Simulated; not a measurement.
Consider MoSSe/MoSSe (bilayer of trigonal-prismatic sheets).

The cell holds 6 atoms: 2 Mo, 2 S and 2 Se. Cell: a = 3.217 Å, b = 3.217 Å, c = 41.900 Å, α = 90.0°, β = 90.0°, γ = 120.0°. Regions: layer 1 (MoSSe), 3 atoms (1 Mo, 1 S and 1 Se); layer 2 (MoSSe), 3 atoms (1 Mo, 1 S and 1 Se). Vacuum lies along c.

```xyz
6
Lattice="3.2168 0.0000 0.0000 -1.6084 2.7858 0.0000 0.0000 0.0000 41.9000" Properties=species:S:1:pos:R:3
Mo    0.0000    1.8572   17.9961
S     1.6084    0.9286   19.5255
Se    1.6084    0.9286   16.2868
Mo    1.6084    0.9286   23.9050
S     0.0000    0.0000   22.3744
Se    0.0000    0.0000   25.6132
```

The structure was relaxed with PBE-D3(BJ). The runs that relaxed it are not among those shown.

Gaps computed with an electronic-structure code without a self-energy: PBE 0.83 eV and HSE06 1.34 eV.

Question: Estimate the G0W0@PBE gap with 6×6×1 mesh, 553 empty bands, screening to 75 eV, PAW set soft_1 files.

About 1.29 eV: on its mesh the run moves the gap from 0.83 eV by +0.45 eV. Among the scalar-relativistic levels given, HSE06 is nearest (+0.05 eV). Bands and cutoff are finite, so the gap is not at the basis limit. The miss can reach some tenths of an eV and take either sign; the mesh is an error of its own. The mesh in the plane is coarse for a sheet; gap and any exciton binding can still move on denser ones. The many-body steps are scalar-relativistic: spin-orbit coupling is not in them.

Run times and hardware (MoSeS, 6 atoms, cutoff 420 eV), all on 4 threads of Intel Xeon Platinum 8375C at 2.90GHz (Ice Lake), shared host:

| run | level | k-mesh | empty bands | screening cutoff | frequencies | wall time |
| --- | --- | --- | --- | --- | --- | --- |
| SCF and bands | PBE | 9×9×1 | – | – | – | 19 s |
| G0W0 | PBE | 6×6×1 | 553 | 75 eV | contour deformation | 9.6 min |
| SCF and bands | HSE06 | 6×6×1 | – | – | – | 3.1 min |

[Paths, hosts, dates, memory and timing lines, banners, echoed tables and standing remarks are left out of the program output.]

[Logs are printed without paths, hosts, clocks, repeated set-up lines and the standing remarks that a program may print on its own settings, such as how far it seeks lower states.]

[Runs of the session that timed out or met a known fault of the program may be left out.]

[Cells called generated may have been cut or substituted from an entry of the Crystallography Open Database or the Materials Project.]

[Hosts, paths, dates, database ids (printed as entryN), source tags and the programs' standing remarks are cut or masked in the printed files.]
